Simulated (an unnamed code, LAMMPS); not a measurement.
# Free surface of ionic liquid ethylammonium methanesulfonate at 400 K (95 atoms): cost and accuracy of settings, part 2 of 2

One fixed geometry of free surface of ionic liquid ethylammonium methanesulfonate at 400 K (95 atoms) is solved on a ladder of settings. A setting counts as converged where the r.m.s. difference of forces stays under 1 % of the r.m.s. force.

unnamed code; Kohn-Sham DFT, PBE+D3(BJ), PAW (set soft_2), plane waves.

The cell: 15 C, 5 N, 55 H, 5 S and 15 O. The network of contacts between molecules at the start is that of the classical potential that made the cell. Beside vacuum, support functions can miss their usual error bounds without a warning. Sampling is at Γ alone, for a cell whose shortest periodic width is 9 Å.

So far. Step 8 (Support functions high): The refusal is over memory: the job needs 9.52 GiB where 8.00 GiB were allowed. Step 9 (Another setting: crystal.symmetry.detect = false): Forces differ from the reference by 0.001 meV/Å r.m.s., 0 % of their size.

### 10. All settings compared

Each row is set against the plane-wave reference (Kohn-Sham DFT, PBE+D3(BJ), PAW (set soft_2), plane waves; r.m.s. force component 1.23 eV/Å). Energies are set beside the reference only for runs with its functional, potentials and electron count. Times are for 4 threads of Arm Neoverse V2, shared host. The reference's time includes ELF and grids, which some other runs skip.

```tsv
run	Δ force, r.m.s. (meV/Å)	share of r.m.s. force (%)	Δ energy (meV/atom)	Δ gap (eV)	cycles	time	host memory (GiB)
reference	-	-	-	-	9	13 s	1.6
support functions medium	5.84	0.477	-4.24	0.0011	17	2 min	3.8
isolated slab (cell lengthened by the program)	3.50	0.286	0.0589	-0.0563	9	33 s	3.3
functional HSE06+D3(BJ)	308	25.1	-	1.44	16	2.4 min	3.3
crystal.symmetry.detect = false	0.001	0	-	0	9	13 s	1.6
```

### 11. The reference in detail

The comparisons rest on this run, so its electronic structure is set out here.

Length of the force by element:

```tsv
element	coordination	atoms	mean length of the force (eV/Å)	spread	least	most
C	all	15	2.48	1.10	0.558	4.22
H	all	55	1.21	0.693	0.276	3.36
N	all	5	2.65	1.38	0.788	4.71
O	all	15	2.21	1.23	0.280	4.64
S	all	5	3.35	1.68	1.38	5.41
```

Löwdin charges by element (they lack the spilled electrons, 0.052 e an atom on average):

```tsv
element	coordination	atoms	mean charge (e)	spread	least	most
C	all	15	-0.427	0.219	-0.702	-0.138
H	all	55	0.244	0.0644	0.162	0.368
N	all	5	-0.356	0.0139	-0.378	-0.338
O	all	15	-0.811	0.0158	-0.839	-0.786
S	all	5	2.37	0.0385	2.32	2.42
```

States in the cell by windows of 1 eV, zero at the Fermi level; the larger projections on atomic orbitals stand beside the total:

```tsv
from (eV)	to (eV)	total	O p	C p	H s	N p
-10	-9	5.5	0.9	0.5	1.3	1.1
-9	-8	18.8	2.2	2.2	4.3	7.0
-8	-7	7.2	0.8	1.2	1.3	2.3
-7	-6	19.1	4.5	5.4	2.6	2.3
-6	-5	28.9	8.2	8.0	4.1	2.2
-5	-4	24.4	3.9	11.6	6.5	1.1
-4	-3	25.1	4.6	11.7	6.8	1.1
-3	-2	24.7	16.4	3.7	3.0	0.5
-2	-1	23.1	18.2	2.5	0.9	0.2
-1	0	14.1	12.7	0.8	0.2	0.1
0	1	0.6	0.6	0.0	0.0	0.0
1	4	0.0	0.0	0.0	0.0	0.0
4	5	5.9	0.1	0.2	1.8	0.0
```

The curve was stored every 0.100 eV, coarse against its broadening of 0.08 eV, so these counts are rough.

With fixed occupations the program's Fermi level is the highest filled level; weight inside the gap is the broadening of levels at its edges.

Between -24 and -10 eV lie 69 more states.

The levels nearest the highest filled one (over half full), pooled over k-points and spins:

```tsv
level less the highest filled one (eV)	occupation
-0.756	2
-0.655	2
-0.624	2
-0.565	2
-0.167	2
0	2
4.18	0
4.37	0
4.93	0
5.46	0
5.53	0
5.61	0
```

Planar average of the electrostatic potential energy along the normal, with the Fermi level as zero, after a running mean with a triangular window 4 Å wide at its base:

```tsv
height (Å)	potential energy (eV)
0.0	5.23
0.6	5.22
1.3	5.21
1.9	5.20
2.5	5.16
3.0	4.97
3.8	4.37
4.4	3.70
4.9	2.91
5.5	2.13
6.2	1.30
6.8	0.84
7.4	0.75
8.0	1.04
8.7	1.40
9.3	1.39
9.9	1.07
10.5	0.61
11.2	0.55
11.8	1.00
12.3	1.72
12.9	2.29
13.7	2.22
14.2	1.60
14.8	1.08
15.4	1.09
16.1	2.04
16.7	3.07
17.3	3.93
17.9	4.54
18.6	4.93
19.2	5.13
19.8	5.22
20.3	5.24
21.1	5.24
21.6	5.23
```

Valence density in the ca plane at fractional y = 0.290, with atoms of H and N and O and C and S within 0.2 Å of it. It is the smooth field of the valence electrons, not physical close to the nuclei.

Ten steps, logarithmic in the rise over the least value, from '0' (0.0 e/Å³) to '9' (6.8 e/Å³), each cell a mean:
```
00000001234421110000013577532234431000000000
00000000011111110000014799743456642000000000
00000000000000000000013799755567653100000000
00000000000000000000012577766677653100000000
00000000000000000000001346546666664200000000
00000000000000000000000135545544564200000000
00000000000000000000000124555422343100000000
00000000000000000000000123444211111000000000
00000000000000011100000012332100000000000000
12221000000000111100000001111000000000000000
23432100000000111100000000000000000000000000
35554210000000111000000000000000000000000000
35665421000000000000000000000000000000000000
35665431000000000000000001111000000000000000
45556542100000000000000111222100000000000000
44567764200000000000001122222100000000000000
33468986310000000000012344321000000000000000
22358996310000000000124676321000000000000000
11246875210000000000146887420000000000000000
00124543211000000000246887520000000000000000
00001223332100000000135677531000000000000000
00000013444310000000012346531000000000000000
00000012456531000000001233320000000000000000
00000001346631100000001344321112210000000000
```
Columns run along c (16.0 Å, from fractional 0.27 to 1.00 of the cell), rows up along a (9.0 Å). Atoms in or near the plane, at fractional coordinates: H at (0.44, 0.02), N at (0.66, 0.20), H at (0.69, 0.10), O at (0.35, 0.27), C at (0.79, 0.86), S at (0.71, 0.78), O at (0.67, 0.91), H at (0.82, 0.76).

ELF in the ca plane at fractional y = 0.290, with atoms of H and N and O and C and S within 0.2 Å of it. It is the smooth field of the valence electrons, not physical close to the nuclei.

Ten even steps from '0' (0.00) to '9' (1.00), each cell a mean:
```
00000001258720000000026888740157874100000000
00000000112101100000047865741367863100000000
00000000000001100000147865754752553100000000
00000000000000000000035777747972577531000000
00000000000000000000012356216976999873100000
00000000000000000000000134103656999996200000
00000000000000000000000024444313899997300000
00000000000000000000000013343100599996300000
22100000000000000000000011221000147874100000
44320000000000000000000001110000001221000000
56531000000000001100000000000000000000000000
56653110000000000000000000000000000000000000
36765310000000000000000000011100000000000000
25544421000000000000000000368752000000000000
34325643100000000000000001489996100000000000
45457776520000000000000011379997200000000000
42367478630000000000001343124653000000000000
31267478610000000000025666310000000000000000
10168886200000000000377536520000000000000000
00147752110000000000598637851000000000000000
00023213642100000000388779983000000000000000
00000016766520000000033369971000110000000000
00000014568950000000000013310002331000000000
00000002379950000000001355420026653100000000
```
Columns run along c (16.0 Å, from fractional 0.27 to 1.00 of the cell), rows up along a (9.0 Å). Atoms in or near the plane, at fractional coordinates: H at (0.44, 0.02), N at (0.66, 0.20), H at (0.69, 0.10), O at (0.35, 0.27), C at (0.79, 0.86), S at (0.71, 0.78), O at (0.67, 0.91), H at (0.82, 0.76).

Mean Löwdin charges: C -0.43, H +0.24, N -0.36, O -0.81, S +2.37 e (they miss 1.9 % of the electrons, so they add up to more than the cell's charge). The largest share in the top eV of filled states is O p (92 % of the projected weight), and in the lowest eV of empty states H s (58 % of the projected weight).

### 12. Distances and neighbours

Bonds and neighbours are counted at the geometry of the runs.

Normalised to the volume that the atoms fill. g(r), total and by pair (bins of 0.2 Å):

```tsv
r (Å)	total	H-H	H-C	H-O	H-N	H-S	C-C
0.90	0.34	0.00	0.00	0.00	5.55	0.00	0.00
1.10	4.72	0.00	19.45	0.00	19.09	0.00	0.00
1.30	0.00	0.00	0.00	0.00	0.00	0.00	0.00
1.50	1.35	0.27	0.00	0.00	0.00	0.00	9.56
1.70	1.53	3.46	0.00	1.40	0.00	0.00	0.00
1.90	0.84	1.49	0.32	1.02	0.45	0.00	0.00
2.10	1.07	0.30	3.98	0.26	3.26	0.00	0.00
2.30	1.02	1.24	0.94	0.10	0.67	3.56	0.00
2.50	1.23	1.31	0.18	1.12	1.11	1.13	0.00
2.70	0.95	1.02	0.73	1.19	0.74	0.48	0.00
2.90	0.74	0.65	0.35	1.69	0.44	0.84	0.00
3.10	0.91	1.12	0.43	1.58	0.36	1.62	0.00
3.30	0.84	0.63	0.70	1.84	0.65	0.33	0.00
3.50	1.04	0.94	0.67	1.65	1.29	1.75	0.34
3.70	0.83	0.79	0.60	1.11	0.76	1.02	0.93
3.90	0.79	0.72	0.93	0.58	0.45	1.26	0.29
4.10	0.99	0.78	0.91	1.19	0.74	0.63	0.99
4.30	0.97	0.99	0.80	1.14	0.86	1.25	0.68
4.50	1.05	0.85	0.96	1.07	1.22	2.11	0.85
4.70	0.98	0.86	0.85	1.04	1.21	1.51	1.57
4.90	1.06	1.01	0.74	1.20	1.03	0.95	1.27
5.10	1.01	0.95	0.97	1.16	1.21	0.88	1.16
5.30	1.15	0.99	1.23	0.94	1.20	1.27	0.93
5.50	1.05	0.94	1.18	1.10	1.10	0.70	1.43
5.70	0.94	0.91	0.91	0.94	0.97	0.92	1.20
5.90	0.89	0.92	0.98	0.71	1.12	1.16	0.87
6.10	0.88	0.91	1.11	0.71	0.94	0.95	1.04
6.30	0.89	0.88	0.86	0.79	0.93	0.67	1.52
```

Bonds by pair of elements; cutoffs follow the first minimum of g(r), held within bounds set by covalent radii, and pairs that aren't listed don't count as bonded:

```tsv
pair A-B	cutoff (Å)	bonds	mean length (Å)	spread (Å)	shortest (Å)	B about A	A about B
H-C	1.34	40	1.10	0.04	1.01	0.727	2.67
H-N	1.27	15	1.04	0.032	0.978	0.273	3
C-C	1.85	5	1.50	0.039	1.44	0.667	0.667
C-N	1.79	5	1.48	0.048	1.42	0.333	1
C-S	2.21	5	1.78	0.041	1.73	0.333	1
O-S	1.93	15	1.45	0.03	1.42	1	3
```

How many atoms have how many bonded neighbours:

```tsv
element	mean	1	4
C	4	0	15
H	1	55	0
N	4	0	5
O	1	15	0
S	4	0	5
```

Bond angles (no mean is given where the spread exceeds 20°):

```tsv
angle	count	mean (°)	spread (°)
H-C-H	35	109	5
C-C-H	25	111	4.5
H-C-S	15	109	6
O-S-O	15	114	2.3
C-S-O	15	104	4
```

For some of the pairs, g(r) has its first main peak near 1.75 Å (H-H), 1.10 Å (H-C), 1.78 Å (H-O), 1.03 Å (H-N), 2.38 Å (H-S) and 1.50 Å (C-C). By these cutoffs all C atoms have 4, all H atoms have 1, all N atoms have 4 and all O atoms have 1 bonded neighbour. The H-C-H angle averages 109° with a spread of 5°.

The surroundings of S65, which bears the longest force, nearest first, numbered as they follow in the input and with coordinates relative to it.

```tsv
atom	x	y	z	distance (Å)	bonds	Löwdin charge (e)	Fx	Fy	Fz (eV/Å)
S65	0.00	0.00	0.00	0.00	4	2.32	0.84	-5.26	0.96
O67	-0.35	0.23	-1.37	1.44	1	-0.82	-1.47	1.54	-2.37
O68	0.62	1.11	0.69	1.44	1	-0.79	-0.59	1.55	0.82
O66	-1.04	-0.86	0.73	1.54	1	-0.82	1.36	2.02	-0.60
C64	1.38	-1.19	-0.31	1.85	4	-0.67	-0.54	-0.93	2.84
H69	0.88	-2.03	-0.76	2.34	1	0.20	-0.25	-0.34	-0.52
H71	1.78	-1.62	0.68	2.50	1	0.20	-0.34	0.79	-1.01
H70	2.18	-0.85	-0.93	2.52	1	0.20	0.39	0.67	-0.47
H7	-2.02	-1.44	-1.86	3.10	1	0.22	-0.02	-0.26	-0.09
H31	1.49	2.26	1.56	3.13	1	0.34	-0.02	0.80	-0.09
H30	2.91	0.46	1.69	3.40	1	0.21	-0.12	0.66	0.25
H41	1.94	2.52	-1.37	3.46	1	0.24	1.28	-2.36	1.23
H29	1.69	0.76	2.97	3.50	1	0.20	1.11	-0.15	-0.24
H55	-1.83	-2.09	2.17	3.53	1	0.37	-0.39	0.19	0.13
H79	-2.78	1.71	-1.43	3.56	1	0.21	-0.85	1.32	-0.64
H20	-0.37	0.31	-3.54	3.57	1	0.37	-0.96	-0.01	2.26
H40	0.42	2.70	-2.46	3.68	1	0.19	1.21	0.20	1.17
H4	-3.69	-0.09	-0.35	3.70	1	0.24	1.17	2.57	1.82
```

The column of bonds counts only the pairs H-C within 1.34 Å, H-N within 1.27 Å, C-C within 1.85 Å, C-N within 1.79 Å, C-S within 2.21 Å, O-S within 1.93 Å; other neighbours, such as metal atoms beside each other in a compound, aren't counted, and periodic images can show an atom twice.

### 13. What came out

- free energy per atom: -206.1848 eV/atom
- r.m.s. force component: 1.226 eV/Å
- gap (highest filled to lowest empty level): 4.181 eV
- wall time of the 5 DFT runs: 5.4 min

**Reading.** Tightening the reference moves its forces by 0.29 % with cutting off the images along the normal, within the tolerance. No finished run tests a higher cutoff or a denser k-mesh on its own, so convergence there is open. Of the other numerical variants, crystal.symmetry.detect = false (0 %) and support functions medium (0.48 %) stay within 1 % of the reference. The change to functional HSE06+D3(BJ) moves the forces by 308 meV/Å r.m.s. (25 %). At 95 atoms the run with support functions medium takes roughly 9.0 times the time of plane waves (whose run also made extra analyses, so the like-for-like ratio is larger), in 17 SCF cycles against 9. In energy the support functions at preset levels lie below plane waves at 420 eV. Their grid holds more waves than that cutoff, so part of the difference is likely the reference's own basis error. The gap changes by +1.44 eV with HSE06 (besides, the parameters of the dispersion term change with the functional).

In the run with isolated slab (cell lengthened by the program): the potential stands 5.30 eV above the highest filled level over the upper face and 5.10 eV under the lower one, a reading of the ionisation potential at this level; the difference is the slab's dipole. In the reference run: the highest filled and lowest empty levels differ by 4.18 eV (at Γ alone); a semilocal functional tends to put such gaps too low. By these cutoffs all C atoms have 4, all H atoms have 1, all N atoms have 4 and all O atoms have 1 bonded neighbour.

**Limits.** The force components of 1.2 eV/Å r.m.s. hold both thermal displacement and the mismatch between the potential that made the cell and DFT, above all in bond lengths inside molecules.

[Logs are printed without paths, hosts, clocks, repeated set-up lines and the standing remarks that a program may print on its own settings, such as how far it seeks lower states.]

[Hosts, paths, dates, database ids (printed as entryN), source tags and the programs' standing remarks are cut or masked in the printed files.]
